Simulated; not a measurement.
Computed results, one entry a study.

```
! title: Ca(100) slab, 3 layers: from the cell to its phonons
! method: DFT PBE, scalar-relativistic, plane waves, PAW
! program: unnamed code
! settings of one run: cutoff 420 eV, 12×12×1 k-mesh, 4×4×1 q-mesh, Methfessel-Paxton occupations, smearing width 0.15 eV
! cost: 4 runs, 9.9 min in all on 8 threads of Arm Neoverse V2, shared host (the runs of this entry)
! notes: Values taken over the cell’s volume include its vacuum. The program’s warnings: symmetry narrowed by fft grid and vibrations at or below zero. With no gap, or one that is small against the smearing, the frequencies hang on the k mesh and the smearing, most of all near Kohn anomalies. In a sheet or slab the interpolated bending branch near Γ is rough, since the rotational sum rule isn’t imposed. The starting cell was built on a prototype and not taken from a measurement. These are harmonic frequencies at zero temperature: anharmonic shifts, linewidths and thermal expansion are left out.
! space group after relaxation (within 0.01 Å): P4/mmm
! area per atom: 4.86 Å²
! electronic character: no gap on this mesh
! highest optical mode at the zone centre (no LO-TO term): 154 cm⁻¹
! lowest optical zone-centre mode: 67.1 cm⁻¹
! lowest mode on the q mesh (acoustic modes at Γ apart): 8.2 cm⁻¹
! highest frequency on the path or at a solved wavevector: 171 cm⁻¹
! imaginary modes on the 4×4×1 q mesh: none
CELL_PARAMETERS angstrom
2.69956 2.69956 0.00000
-2.69956 2.69956 0.00000
0.00000 0.00000 34.80003
ATOMIC_POSITIONS crystal
Ca 0.00000 0.00000 0.18694
Ca 0.50000 0.50000 0.26580
Ca 0.00000 0.00000 0.34467
```

[Logs are printed without paths, hosts, clocks, repeated set-up lines and the standing remarks that a program may print on its own settings, such as how far it seeks lower states.]

[Hosts, paths, dates, database ids (printed as entryN), source tags and the programs' standing remarks are cut or masked in the printed files.]
